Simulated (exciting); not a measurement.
## Ag L₃-edge absorption of LuAgO2, all-electron BSE

How far do the exchange and direct terms reshape the Ag L₃ edge of LuAgO2?

Main program and level: exciting sodium; X-ray absorption, core-level Bethe-Salpeter equation, exchange and statically screened direct term, Tamm-Dancoff, all-electron LAPW+lo LDA.

### Step 1. Set-up

Symmetry: R-3m, No. 166, trigonal system. Conventional cell: a = 3.374 Å, b = 3.374 Å, c = 18.590 Å, α = 90.00°, β = 90.00°, γ = 120.00°. Nearest to Lu lie 6 O at 2.20 Å. Nearest to Ag lie 2 O at 2.07 Å. O has 1 Ag at 2.07 Å and 3 Lu at 2.20 Å nearest. Farther neighbours and most contacts between anions are not listed.

Coordinates:

```cif
data_structure
_symmetry_space_group_name_H-M 'P 1'
_symmetry_Int_Tables_number 1
_cell_length_a 6.4955
_cell_length_b 6.4955
_cell_length_c 6.4955
_cell_angle_alpha 30.103
_cell_angle_beta 30.103
_cell_angle_gamma 30.103
_cell_volume 61.08
loop_
_atom_site_label
_atom_site_type_symbol
_atom_site_fract_x
_atom_site_fract_y
_atom_site_fract_z
_atom_site_occupancy
Lu1 Lu 0.50000 0.50000 0.50000 1
Ag2 Ag 0.00000 0.00000 0.00000 1
O3 O 0.11110 0.11110 0.11110 1
O4 O 0.88890 0.88890 0.88890 1
```

Differences between curves are given as r.m.s. difference over r.m.s. height.

### Step 2. Ground state

The species files are the program's own, with muffin-tin radii set in the input.

File input.xml:

```
<input>
  <title>LuAgO2</title>
  <structure speciespath="." autormt="false" epslat="1.0e-5">
    <crystal>
      <basevect>3.1875940742 1.8403582969 11.7099353887</basevect>
      <basevect>-3.1875940742 1.8403582969 11.7099353887</basevect>
      <basevect>0.0000000000 -3.6807165936 11.7099353887</basevect>
    </crystal>
    <species speciesfile="Lu.xml" rmt="2.300">
      <atom coord="0.5000000000 0.5000000000 0.5000000000"/>
    </species>
    <species speciesfile="Ag.xml" rmt="2.195">
      <atom coord="0.0000000000 0.0000000000 0.0000000000"/>
    </species>
    <species speciesfile="O.xml" rmt="1.591">
      <atom coord="0.1111002600 0.1111002600 0.1111002600"/>
      <atom coord="0.8888997400 0.8888997400 0.8888997400"/>
    </species>
  </structure>
  <groundstate do="fromscratch" xctype="LDA_PW" ngridk="4 4 4" rgkmax="7" gmaxvr="14" nempty="8" swidth="0.001" maxscl="100" epsengy="1e-5"/>
</input>
```

On the command line:

```
> OMP_NUM_THREADS=1 mpirun -n 2 exciting
```

Log:

```text
EXCITING SODIUM started
********************************************************************************
* Ground-state run starting from atomic densities                              *
********************************************************************************
+ Starting initialization                                                      +
 Lattice vectors (cartesian) :
      3.1875940742      1.8403582969     11.7099353887
     -3.1875940742      1.8403582969     11.7099353887
      0.0000000000     -3.6807165936     11.7099353887
 Reciprocal lattice vectors (cartesian) :
      0.9855686077      0.5690183009      0.1788562475
     -0.9855686077      0.5690183009      0.1788562475
      0.0000000000     -1.1380366019      0.1788562475
 Unit cell volume                           :     412.1650318682
 Brillouin zone volume                      :       0.6018225571
 Species :    1 (Lu)
     parameters loaded from                 :    Lu.xml
     name                                   :    lutetium
     nuclear charge                         :     -71.00000000
     electronic charge                      :      71.00000000
     atomic mass                            :  318945.32950000
     muffin-tin radius                      :       2.30000000
     # of radial points in muffin-tin       :     600
     atomic positions (lattice) :
       1 :   0.00000000  0.00000000  0.00000000
 Species :    2 (Ag)
     parameters loaded from                 :    Ag.xml
     name                                   :    silver
     nuclear charge                         :     -47.00000000
     electronic charge                      :      47.00000000
     atomic mass                            :  196631.69970000
     muffin-tin radius                      :       2.19500000
     # of radial points in muffin-tin       :     400
     atomic positions (lattice) :
       1 :   0.50000000  0.50000000  0.50000000
 Species :    3 (O)
     parameters loaded from                 :    O.xml
     name                                   :    oxygen
     nuclear charge                         :      -8.00000000
     electronic charge                      :       8.00000000
     atomic mass                            :   29165.12203000
     muffin-tin radius                      :       1.59100000
     # of radial points in muffin-tin       :     250
     atomic positions (lattice) :
       1 :   0.61110026  0.61110026  0.61110026
       2 :   0.38889974  0.38889974  0.38889974
 Total number of atoms per unit cell        :       4
 Spin treatment                             :    spin-unpolarised
 Number of Bravais lattice symmetries       :      12
 Number of crystal symmetries               :      12
 k-point grid                               :       4    4    4
 Total number of k-points                   :      13
 k-point set is reduced with crystal symmetries
 R^MT_min * |G+k|_max (rgkmax)              :       7.00000000
 Species with R^MT_min                      :       3 (O)
 Maximum |G+k| for APW functions            :       4.39974859
 Maximum |G| for potential and density      :      14.00000000
 G-vector grid sizes                        :      60    60    60
 Total number of G-vectors                  :   19133
 Maximum angular momentum used for
     APW functions                          :       8
     computing H and O matrix elements      :       8
     potential and density                  :       8
     inner part of muffin-tin               :       2
 Total nuclear charge                       :    -134.00000000
 Total electronic charge                    :     134.00000000
 Total core charge                          :      78.00000000
 Total valence charge                       :      56.00000000
 Number of empty states                     :       8
 Total number of valence states             :      37
 Maximum Hamiltonian size                   :     652
 Maximum number of plane-waves              :     611
 Total number of local-orbitals             :      41
 Exchange-correlation type                  :       3
     Perdew-Wang, Phys. Rev. B 45, 13244 (1992)
 Smearing scheme                            :    Gaussian
 Smearing width                             :       0.00100000
 Using multisecant Broyden potential mixing
+ Ending initialization                                                        +
********************************************************************************
* Groundstate module started                                                   *
********************************************************************************
 Output level for this task is set to normal
+ Self-consistent loop started                                                 +
 Density and potential initialised from atomic data
+ SCF iteration number :    1                                                  +
 Total energy                               :    -20017.77547765
 _______________________________________________________________
 Fermi energy                               :         0.24909898
 Kinetic energy                             :     21956.67972663
 Coulomb energy                             :    -41520.21013864
 Exchange energy                            :      -441.33045361
 Correlation energy                         :       -12.91461204
 DOS at Fermi energy (states/Ha/cell)       :         0.00000000
 Electron charges :
     core                                   :        78.00000000
     core leakage                           :         0.00002799
     valence                                :        56.00000000
     interstitial                           :         5.86634602
     charge in muffin-tin spheres :
                  atom     1    Lu          :        68.15880043
                  atom     2    Ag          :        44.47663547
                  atom     3     O          :         7.74910904
                  atom     4     O          :         7.74910904
     total charge in muffin-tins            :       128.13365398
     total charge                           :       134.00000000
 Estimated fundamental gap                  :         0.03306381
        valence-band maximum at    3      0.5000  0.0000  0.0000
     conduction-band minimum at    1      0.0000  0.0000  0.0000
[... further iterations ...]
| Convergence targets achieved. Performing final SCF iteration                 +
 Total energy                               :    -20034.58321580
 _______________________________________________________________
 Fermi energy                               :         0.22976501
 Kinetic energy                             :     21946.01757908
 Coulomb energy                             :    -41526.43359524
 Exchange energy                            :      -441.26428634
 Correlation energy                         :       -12.90291331
 DOS at Fermi energy (states/Ha/cell)       :         0.00000000
 Electron charges :
     core                                   :        78.00000000
     core leakage                           :         0.00002722
     valence                                :        56.00000000
     interstitial                           :         6.40241482
     charge in muffin-tin spheres :
                  atom     1    Lu          :        68.38458785
                  atom     2    Ag          :        44.93250521
                  atom     3     O          :         7.14024606
                  atom     4     O          :         7.14024606
     total charge in muffin-tins            :       127.59758518
     total charge                           :       134.00000000
 Estimated fundamental gap                  :         0.07637557
        valence-band maximum at    3      0.5000  0.0000  0.0000
     conduction-band minimum at    1      0.0000  0.0000  0.0000
+ Self-consistent loop stopped                                                 +
 STATE.OUT is written
********************************************************************************
* Groundstate module stopped                                                   *
********************************************************************************
 Total time spent (seconds)                 :        99.81
- CAUTION! Warnings have been written in file WARNING.OUT !                    -
| EXCITING SODIUM stopped                                                      =
```

Elapsed: 1.7 min, on 2 MPI ranks of Arm Neoverse V1, shared host.

The warnings file holds hints only, no warning.

The mesh shows a gap of 2.08 eV. Core levels (Dirac, from the valence top):

```
atom  level  energy (eV)
  Ag  2s1/2      -3718.2
  Ag  2p1/2      -3457.1
  Ag  2p3/2      -3282.1
  Ag  3s1/2       -677.3
  Ag  3p1/2       -573.3
  Ag  3p3/2       -542.4
  Ag  3d3/2       -357.6
  Ag  3d5/2       -351.4
```

### Step 3. A richer basis for the empty states

Each species file gets more local orbitals, built from u and its energy derivative at 0.15 Ha and u at 0.9 Ha.

input.xml is that of step 2.

File SPECIES.xml, added lines:

```
<lo l="L">  <!-- L = 0, 1, 2, and 3 from Cs on -->
  <wf matchingOrder="0" trialEnergy="0.1500" searchE="false"/>
  <wf matchingOrder="1" trialEnergy="0.1500" searchE="false"/>
  <wf matchingOrder="0" trialEnergy="0.9000" searchE="false"/>
</lo>
```

On the command line:

```
> OMP_NUM_THREADS=1 mpirun -n 2 exciting
```

Log:

```text
EXCITING SODIUM started
********************************************************************************
* Ground-state run starting from atomic densities                              *
********************************************************************************
+ Starting initialization                                                      +
[... lattice and species ...]
 Spin treatment                             :    spin-unpolarised
 Number of Bravais lattice symmetries       :      12
[...]
+ Self-consistent loop stopped                                                 +
 STATE.OUT is written
********************************************************************************
* Groundstate module stopped                                                   *
********************************************************************************
 Total time spent (seconds)                 :       109.05
- CAUTION! Warnings have been written in file WARNING.OUT !                    -
| EXCITING SODIUM stopped                                                      =
[key lines of the parts left out:]
Total energy                               :    -20034.58477520
Fermi energy                               :         0.23031717
```

Run time: 1.9 min. Hardware: 2 MPI ranks.

Against the first ground state the total energy moves by -11 meV an atom and the gap by 0.00 eV.

(Part 1 of 3 ends here.)

[Banner, clock and machine lines of the logs are left out without a mark of their own.]

[Logs are printed without paths, hosts, clocks, repeated set-up lines and the standing remarks that a program may print on its own settings, such as how far it seeks lower states.]

[Hosts, paths, dates, database ids (printed as entryN), source tags and the programs' standing remarks are cut or masked in the printed files.]
